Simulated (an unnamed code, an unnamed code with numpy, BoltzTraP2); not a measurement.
# Band extrema and thermoelectric coefficients of CsKF2 (invented, alpha-NaFeO2 type), part 3 of 4

Aim: where do the bands of CsKF2 (invented, alpha-NaFeO2 type) have their extrema, how heavy are electrons and holes, and what Seebeck coefficient follows?

unnamed code; DFT PBE, scalar-relativistic, plane waves, PAW.

So far, gap on the ground-state mesh (eV): step 2 (a first look on a coarse mesh) 5.55; step 3 (rough relaxation) 5.63; step 5 (tight relaxation) 5.63; step 6 (bands over the whole zone) 5.63. The relaxed cell has a = 4.070, c = 20.126 Å (conventional setting).

### 7. Search between mesh points

An extremum need not lie on a mesh point. Small steps around each candidate give slope and curvature, and a Newton step moves towards the true extremum.

Input file input.yaml:

```yaml
crystal:
  lattice:
    - [2.0350709068, 1.1749487358, 6.7087737481]
    - [-2.0350709068, 1.1749487358, 6.7087737481]
    - [0.0, -2.3498974717, 6.7087737481]
  atoms:
    - { symbol: K, position: [1.0, 0.0, 0.0] }
    - { symbol: Cs, position: [0.5, 0.5, 0.5] }
    - { symbol: F, position: [0.2590858257, 0.2590858257, 0.2590858257] }
    - { symbol: F, position: [0.7409141743, 0.7409141743, 0.7409141743] }
kpoints:
  mp_grid: { grid: [9, 9, 9] }
hamiltonian:
  xc: pbe
scf:
  occupations: { method: gaussian, width: 0.01 }
  n_extra_bands: 10
output:
  eigenvalues: true
  eigenstates:
    kpoints:
      - [0.055555556, 0.055555556, 0.444444444]
      - [0.071837162, 0.039273949, 0.444444444]
      - [0.064955745, 0.064955745, 0.425644065]
      - [0.109229171, 0.109229171, 0.49811806]
      - [0.073715328, 0.050689659, 0.431150568]
      - [0.060421452, 0.037395783, 0.45773832]
      - [0.105021367, 0.081995699, 0.482397422]
      - [0.029115412, 0.006089744, 0.406491467]
      - [0.100155471, 0.100155471, 0.469103546]
      - [0.024249516, 0.024249516, 0.393197591]
      - [0.039273949, 0.071837162, 0.444444444]
      - [0.046155366, 0.046155366, 0.463244824]
      - [0.00188194, 0.00188194, 0.390770829]
      - [0.037395783, 0.060421452, 0.45773832]
      - [0.050689659, 0.073715328, 0.431150568]
      - [0.006089744, 0.029115412, 0.406491467]
      - [0.081995699, 0.105021367, 0.482397422]
      - [0.01095564, 0.01095564, 0.419785343]
      - [0.086861595, 0.086861595, 0.495691298]
checkpoint:
  read: start.run
  write: ck
  compress: false
  write_wavefunctions: false
  write_every: 100000
```

The run is started by

```console
> dft run input.yaml --threads 2 --pin off --max-ram 5120MiB --backend cpu --events-out ev --progress --plain --runs-dir out
```

Numbers of over 12 decimals in the logs are rounded to 6 here.

Output:

```text
[...]
Crystal: 4 atoms, lattice volume = 96.248 Å³
Basis set: ecut = 420 eV, 1889 PW (Γ), FFT grids on a1−a3, a2−a3, a3
Bands: 26, of which v1, the nominal top of the filled ones, is band 16 counted from 1 (15 counted from 0)
Symmetry: 12 space group operations
[...]
k-points: 85 of 729
[...]
SCF iter   3: F=-8830.338905 eV  HF=-8830.338905 eV  |F-HF|=2.31e-10  |Δ(HF+E_count)|=  7.68e-10  Δρ=1.03e-6  dr2=5.40e-10  ethr=1.06e-11  ⟨swp⟩=1.0  Hψ=5302  notcnv=0
SCF 1 converged in 3 iterations: F = -8830.338905 eV  dr2 = 5.40e-10
[...]
SCF converged after 3 iterations
Free energy (F): -8830.338905 eV
[...]
Internal energy: -8830.338905 eV  (E = F + TS)
E sigma→0 (E₀):  -8830.338905 eV
Fermi energy:    4.788265 eV
[...]
--- Band table (eV; the first three rows and the last of 85) ---
  k-point 0: bands = [... 12 lower, 1.5532, 1.8752, 1.8752, 1.9341, 7.6026, 9.1194, 10.8470, 10.8470, ... 6 higher]
  k-point 1: bands = [... 12 lower, 1.6209, 1.7719, 1.8669, 1.9112, 7.9272, 9.2916, 10.4363, 11.0908, ... 6 higher]
  k-point 2: bands = [... 12 lower, 1.6057, 1.8124, 1.8488, 1.8710, 8.6712, 9.3945, 10.2766, 11.5653, ... 6 higher]
  k-point 84: bands = [... 12 lower, 1.6399, 1.7884, 1.7924, 1.8509, 8.7228, 9.4117, 10.1222, 10.3656, ... 6 higher]
```

Wall time 4.1 s (2 threads of Intel Xeon Platinum 8488C (Sapphire Rapids), shared host); peak memory 0.49 GiB.

### 8. Locating the extrema

input.yaml, the sections that differ from step 7:

```yaml
output:
  eigenvalues: true
  eigenstates:
    kpoints:
      - [0.014626006, 0.014626006, 0.417213774]
      - [0.020053208, 0.009198804, 0.417213774]
      - [0.017759403, 0.017759403, 0.410946981]
      - [0.032517212, 0.032517212, 0.43510498]
      - [0.020679264, 0.013004041, 0.412782483]
      - [0.016247972, 0.008572749, 0.421645066]
      - [0.03111461, 0.023439387, 0.429864767]
      - [0.005812625, -0.001862598, 0.404562782]
      - [0.029492645, 0.029492645, 0.425433475]
      - [0.00419066, 0.00419066, 0.40013149]
      - [0.009198804, 0.020053208, 0.417213774]
      - [0.01149261, 0.01149261, 0.423480568]
      - [-0.003265199, -0.003265199, 0.399322569]
      - [0.008572749, 0.016247972, 0.421645066]
      - [0.013004041, 0.020679264, 0.412782483]
      - [-0.001862598, 0.005812625, 0.404562782]
      - [0.023439387, 0.03111461, 0.429864767]
      - [-0.000240632, -0.000240632, 0.408994074]
      - [0.025061353, 0.025061353, 0.434296059]
# crystal, kpoints, hamiltonian, scf, checkpoint: as in step 7
```

Output:

```text
[...]
Crystal: 4 atoms, lattice volume = 96.248 Å³
Basis set: ecut = 420 eV, 1889 PW (Γ), FFT grids on a1−a3, a2−a3, a3
Bands: 26, of which v1, the nominal top of the filled ones, is band 16 counted from 1 (15 counted from 0)
Symmetry: 12 space group operations
[...]
k-points: 85 of 729
[...]
--- Band table (eV; the first three rows and the last of 85) ---
  k-point 0: bands = [... 12 lower, 1.5532, 1.8752, 1.8752, 1.9341, 7.6026, 9.1194, 10.8470, 10.8470, ... 6 higher]
  k-point 1: bands = [... 12 lower, 1.6209, 1.7719, 1.8669, 1.9112, 7.9272, 9.2916, 10.4363, 11.0908, ... 6 higher]
  k-point 2: bands = [... 12 lower, 1.6057, 1.8124, 1.8488, 1.8710, 8.6712, 9.3945, 10.2766, 11.5653, ... 6 higher]
  k-point 84: bands = [... 12 lower, 1.6399, 1.7884, 1.7924, 1.8509, 8.7228, 9.4117, 10.1222, 10.3656, ... 6 higher]
[key lines of the parts left out:]
SCF converged after 3 iterations
Free energy (F): -8830.338905 eV
Fermi energy:    4.788265 eV
```

Run time: 4.1 s. Hardware: 2 threads; peak memory 0.51 GiB.

### 9. Curvature at the band edges

Central differences along 13 directions give the curvature at each extremum. Two step lengths are used, which the caption names.

input.yaml, the sections that differ from step 8:

```yaml
output:
  eigenvalues: true
  eigenstates:
    kpoints:
      - [0.0, 0.0, 0.0]
      - [0.002591133, -0.002591133, 0.0]
      - [0.001495991, 0.001495991, -0.002991982]
      - [0.008541876, 0.008541876, 0.008541876]
      - [0.002890033, -0.000774382, -0.002115651]
      - [0.000774382, -0.002890033, 0.002115651]
      - [0.007872226, 0.004207811, 0.006040018]
      - [-0.004207811, -0.007872226, -0.006040018]
      [... 204 more points cut here ...]
# crystal, kpoints, hamiltonian, scf, checkpoint: as in step 8
```

Output:

```text
[...]
Crystal: 4 atoms, lattice volume = 96.248 Å³
Basis set: ecut = 420 eV, 1889 PW (Γ), FFT grids on a1−a3, a2−a3, a3
Bands: 26, of which v1, the nominal top of the filled ones, is band 16 counted from 1 (15 counted from 0)
Symmetry: 12 space group operations
[...]
k-points: 85 of 729
[...]
SCF iter   3: F=-8830.338905 eV  HF=-8830.338905 eV  |F-HF|=2.31e-10  |Δ(HF+E_count)|=  7.68e-10  Δρ=1.03e-6  dr2=5.40e-10  ethr=1.06e-11  ⟨swp⟩=1.0  Hψ=5302  notcnv=0
SCF 1 converged in 3 iterations: F = -8830.338905 eV  dr2 = 5.40e-10
[...]
SCF converged after 3 iterations
Free energy (F): -8830.338905 eV
[...]
Internal energy: -8830.338905 eV  (E = F + TS)
E sigma→0 (E₀):  -8830.338905 eV
Fermi energy:    4.788265 eV
[...]
--- Band table (eV; the first three rows and the last of 85) ---
  k-point 0: bands = [... 12 lower, 1.5532, 1.8752, 1.8752, 1.9341, 7.6026, 9.1194, 10.8470, 10.8470, ... 6 higher]
  k-point 1: bands = [... 12 lower, 1.6209, 1.7719, 1.8669, 1.9112, 7.9272, 9.2916, 10.4363, 11.0908, ... 6 higher]
  k-point 2: bands = [... 12 lower, 1.6057, 1.8124, 1.8488, 1.8710, 8.6712, 9.3945, 10.2766, 11.5653, ... 6 higher]
  k-point 84: bands = [... 12 lower, 1.6399, 1.7884, 1.7924, 1.8509, 8.7228, 9.4117, 10.1222, 10.3656, ... 6 higher]
```

It took 10 s on 2 threads; peak memory 0.56 GiB.

Numbers from this step:

```
gap                             : 5.623 eV
least direct gap at the extrema : 5.668 eV
```

Principal masses from central differences at 0.008 and 0.03 1/Å; none where several bands meet, where no mass tensor could be fitted or where the gap at the point is too small for a parabola. Band extrema:

```csv
band,point,k1,k2,k3,valleys in the zone,degeneracy,E - E_VBM (eV),direct gap there (eV),m1 (m_e),m2 (m_e),m3 (m_e),DOS mass of one valley (m_e),conductivity mass (m_e),non-parabolicity (1/eV)
conduction,Γ,0,0,0,1,1,5.623,5.668,0.444,0.444,0.515,0.467,0.466,-
conduction,F,0,-0.5,-0.5,3,1,6.284,6.284,0.446,0.903,1.54,0.852,0.75,-
valence,F,0,-0.5,-0.5,3,1,0,6.284,2.47,4.22,6.22,4.02,3.74,-
valence,"(0.02,0.02,0.42)",0.0187,0.0187,0.4175,6,1,-0.0029,6.682,3.78,13,13.4,8.69,7.21,-
```

Cartesian directions of the cell. Directional masses, by row:

```csv
band,point,branch from the edge,offset from the edge (eV),m along 100 (m_e),m along 010 (m_e),m along 001 (m_e),m along 110 (m_e),m along 101 (m_e),m along 011 (m_e),m along 111 (m_e)
conduction,Γ,1,0,0.444,0.444,0.514,0.444,0.477,0.477,0.466
conduction,F,1,0,0.753,0.518,1.36,0.904,1.14,0.802,1.22
valence,F,1,0,4.34,5.44,2.54,4.09,3.72,3.82,3.99
valence,F,2,0.0523,4.17,10.1,-,3.4,40.2,-,8.63
valence,F,3,0.0713,4.59,2.93,6.3,6.5,15,5.42,26.2
valence,"(0.02,0.02,0.42)",1,0,13.6,6.29,5.37,8.53,7.68,12.6,13.6
```

The refined gap is 5.623 eV, 5 meV under the value on the ground-state mesh, which misses an extremum. Spin–orbit coupling is left out, and with these heavy atoms it can move the edges and change the masses.

### 10. Boltzmann transport at constant relaxation time

The bands are interpolated by star functions and summed on a fine mesh. With rigid bands and one relaxation time τ, the Seebeck coefficient is free of τ and the conductivities scale with it.

This step: DFT PBE, scalar-relativistic, plane waves, PAW (unnamed code with numpy post-processing).

This step gave:

```
hole density-of-states mass at 300 K     : 40.3 m_e, all valleys
electron density-of-states mass at 300 K : 0.468 m_e, all valleys; rough where light
gap used                                 : 5.623 eV
```

Rigid bands, constant relaxation time; rows that the mesh does not resolve are left out; y agrees with x. Transport, by row, the first 40 of 48 rows:

```csv
T (K),"doping (cm^-3, + holes)",mu - E_VBM (eV),S x (uV/K),S z (uV/K),sigma/tau x (1/(Ω m s)),sigma/tau z (1/(Ω m s)),kappa_e/tau x (W/(m K s)),kappa_e/tau z (W/(m K s)),S² sigma/tau x (W/(m K² s)),S² sigma/tau z (W/(m K² s)),"R_H, B along z (cm³/C)",Lorenz number (1e-8 V²/K²),conductivity mass (m_e),minority/majority carriers,mean S with tau ~ 1/DOS (uV/K)
300,-1.00e21,6.284,-26,-18.1,4.94e19,3.72e19,3.88e14,2.80e14,3.33e10,1.22e10,-0.0062,2.59,0.622,1.80e-105,36.9
300,-3.00e20,5.951,-32.6,-31.5,1.69e19,1.42e19,1.21e14,1.01e14,1.80e10,1.41e10,-0.0208,2.39,0.529,2.30e-99,-17.5
300,-1.00e20,5.783,-65.2,-64.5,5.97e18,5.09e18,4.07e13,3.46e13,2.54e10,2.12e10,-0.0624,2.27,0.496,4.60e-96,-42.4
300,-3.00e19,5.689,-128.3,-127.7,1.83e18,1.57e18,1.14e13,9.76e12,3.02e10,2.57e10,-0.208,2.07,0.484,5.80e-94,-93.9
300,-1.00e19,5.64,-206.3,-206.1,6.17e17,5.30e17,3.61e12,3.08e12,2.63e10,2.25e10,-0.625,1.95,0.479,1.20e-92,-164.6
300,-3.00e18,5.601,-303.4,-303.3,1.86e17,1.60e17,1.05e12,9.01e11,1.71e10,1.47e10,-2.08,1.89,0.477,1.70e-91,-257.8
300,-1.00e18,5.571,-396,-396,6.21e16,5.33e16,3.49e11,2.98e11,9.73e9,8.36e9,-6.25,1.87,0.476,1.70e-90,-349.2
300,-1.00e17,5.51,-593.5,-593.6,6.21e15,5.33e15,3.47e10,2.96e10,2.19e9,1.88e9,-62.5,1.86,0.476,1.80e-88,-546
300,1.00e17,0.2862,1151,1140,2.23e14,2.24e14,9.46e8,9.47e8,2.96e8,2.91e8,-4.9,1.41,12.6,1.80e-88,-
300,1.00e18,0.2267,952.5,941.6,2.23e15,2.24e15,9.46e9,9.47e9,2.02e9,1.98e9,-0.49,1.41,12.6,1.80e-90,955.4
300,3.00e18,0.1983,857.8,846.9,6.69e15,6.71e15,2.84e10,2.84e10,4.93e9,4.81e9,-0.164,1.41,12.6,2.00e-91,860.7
300,1.00e19,0.1671,754.1,743.1,2.23e16,2.24e16,9.46e10,9.47e10,1.27e10,1.23e10,-0.0491,1.41,12.6,1.80e-92,757
300,3.00e19,0.1387,659.4,648.5,6.69e16,6.71e16,2.84e11,2.84e11,2.91e10,2.82e10,-0.0164,1.41,12.6,2.00e-93,662.4
300,1.00e20,0.1075,555.7,544.8,2.23e17,2.23e17,9.47e11,9.47e11,6.89e10,6.63e10,-0.00497,1.41,12.6,1.80e-94,558.8
300,3.00e20,0.0788,461.2,450.4,6.68e17,6.68e17,2.84e12,2.84e12,1.42e11,1.36e11,-0.0017,1.42,12.7,1.90e-95,464.8
300,1.00e21,0.0467,357.9,347.6,2.22e18,2.21e18,9.50e12,9.45e12,2.84e11,2.67e11,-5.54e-4,1.43,12.7,1.70e-96,363.3
600,-1.00e21,6.26,-54.2,-35.9,4.92e19,3.61e19,8.33e14,5.35e14,1.44e11,4.64e10,-0.00618,2.73,0.629,3.90e-52,28.6
600,-3.00e20,5.944,-64.8,-62.2,1.67e19,1.40e19,2.32e14,1.89e14,7.03e10,5.40e10,-0.0208,2.29,0.534,5.90e-49,-36
600,-1.00e20,5.769,-119.3,-117.9,5.88e18,5.00e18,7.37e13,6.18e13,8.37e10,6.94e10,-0.0625,2.08,0.504,5.10e-47,-83.4
600,-3.00e19,5.659,-203.5,-202.4,1.80e18,1.54e18,2.09e13,1.77e13,7.46e10,6.30e10,-0.208,1.93,0.493,1.50e-45,-160.6
600,-1.00e19,5.587,-291.7,-290.6,6.04e17,5.17e17,6.82e12,5.75e12,5.14e10,4.36e10,-0.625,1.87,0.49,1.70e-44,-245.4
600,-3.00e18,5.52,-393,-392,1.82e17,1.56e17,2.03e12,1.71e12,2.81e10,2.39e10,-2.08,1.85,0.489,2.10e-43,-345.4
600,-1.00e18,5.461,-486.9,-486,6.06e16,5.19e16,6.73e11,5.68e11,1.44e10,1.22e10,-6.25,1.84,0.488,2.00e-42,-438.9
600,-1.00e17,5.342,-685,-684.1,6.06e15,5.19e15,6.72e10,5.68e10,2.85e9,2.43e9,-62.5,1.84,0.488,2.00e-40,-636.8
600,1.00e17,0.6157,1186,1182,2.07e14,1.95e14,9.79e8,9.68e8,2.91e8,2.72e8,12.9,0.801,13.9,2.00e-40,-
600,1.00e18,0.4966,987.9,983.4,2.07e15,1.95e15,9.79e9,9.68e9,2.02e9,1.89e9,1.29,0.801,13.9,2.00e-42,1021
600,3.00e18,0.4398,893.3,888.8,6.21e15,5.85e15,2.94e10,2.90e10,4.95e9,4.62e9,0.431,0.801,13.9,2.20e-43,926.6
600,1.00e19,0.3775,789.5,785,2.07e16,1.95e16,9.79e10,9.68e10,1.29e10,1.20e10,0.129,0.801,13.9,2.00e-44,822.9
600,3.00e19,0.3207,694.8,690.3,6.21e16,5.85e16,2.94e11,2.90e11,3.00e10,2.79e10,0.0431,0.801,13.9,2.20e-45,728.2
600,1.00e20,0.2584,591,586.6,2.07e17,1.95e17,9.79e11,9.68e11,7.23e10,6.70e10,0.013,0.801,13.9,2.00e-46,624.5
600,3.00e20,0.2012,496.3,491.8,6.20e17,5.84e17,2.94e12,2.90e12,1.53e11,1.41e11,0.00437,0.802,13.9,2.20e-47,529.8
600,1.00e21,0.1379,392.1,387.8,2.06e18,1.94e18,9.79e12,9.67e12,3.17e11,2.92e11,0.00135,0.803,13.9,2.00e-48,426
900,-1.00e21,6.229,-83.6,-53,4.87e19,3.43e19,1.28e15,7.21e14,3.40e11,9.62e10,-0.00615,2.78,0.642,2.90e-34,17.7
900,-3.00e20,5.929,-98.8,-91.3,1.65e19,1.36e19,3.57e14,2.62e14,1.61e11,1.13e11,-0.0208,2.33,0.545,4.60e-32,-52.7
900,-1.00e20,5.745,-162.6,-158.8,5.77e18,4.86e18,1.09e14,8.55e13,1.53e11,1.23e11,-0.0625,2.05,0.516,1.50e-30,-116.9
900,-3.00e19,5.612,-254,-251,1.76e18,1.49e18,3.11e13,2.49e13,1.14e11,9.41e10,-0.208,1.93,0.506,2.70e-29,-205.1
900,-1.00e19,5.515,-344.8,-342.1,5.90e17,5.01e17,1.02e13,8.21e12,7.02e10,5.86e10,-0.625,1.89,0.503,2.90e-28,-294.4
900,-3.00e18,5.417,-447.2,-444.5,1.78e17,1.51e17,3.05e12,2.45e12,3.55e10,2.98e10,-2.08,1.88,0.501,3.40e-27,-396.2
900,-1.00e18,5.331,-541.4,-538.8,5.92e16,5.03e16,1.01e12,8.16e11,1.74e10,1.46e10,-6.25,1.87,0.501,3.10e-26,-490.3
900,-1.00e17,5.152,-739.7,-737.1,5.92e15,5.03e15,1.01e11,8.16e10,3.24e9,2.73e9,-62.5,1.87,0.501,3.10e-24,-688.5
```

Mean of the diagonal. Seebeck coefficient against p-type doping:

```csv
p-type doping (cm^-3),300 K (μV/K),600 K (μV/K),900 K (μV/K)
1.0e17,1147,1185,1191
1.0e18,949,986,993
3.0e18,854,892,898
1.0e19,750,788,794
3.0e19,656,693,700
1.0e20,552,590,596
3.0e20,458,495,501
1.0e21,354,391,397
```

The density of states has structure finer than the step of the table below, so its rows give means over 0.25 eV, whole bins alone (the curve runs from -1.5 to 7.1 eV). Peaks (eV: height): -0.580: 17.5, -0.380: 34.6, -0.060: 41.0.

Table of density of states by energy, zero at the valence-band maximum; means over each step:

```csv
energy (eV),density of states (states/eV/cell)
-1.00,0
-0.75,0.784
-0.50,17.3
-0.25,14.5
0.00,15.4
0.25,0
0.50,0
0.75,0
1.00,0
1.25,0
1.50,0
1.75,0
2.00,0
2.25,0
2.50,0
2.75,0
3.00,0
3.25,0
3.50,0
3.75,0
4.00,0
4.25,0
4.50,0
4.75,0
5.00,0
5.25,0
5.50,0.00103
5.75,0.0747
6.00,0.153
6.25,0.354
6.50,1.25
6.75,1.84
```

Settings: bands on 18×18×18 points, 3243 star functions (5 a point), sums on 120×120×120; no shift of the gap.

The thermal density-of-states mass of electrons, 0.47 mₑ, agrees with 0.47 mₑ from the curvature and the valley count.

(Continued in part 4 of 4.)

[Launcher and loader lines and one remark on files are left out of these logs.]

[Logs are printed without paths, hosts, clocks, repeated set-up lines and the standing remarks that a program may print on its own settings, such as how far it seeks lower states.]

[Hosts, paths, dates, database ids (printed as entryN), source tags and the programs' standing remarks are cut or masked in the printed files.]
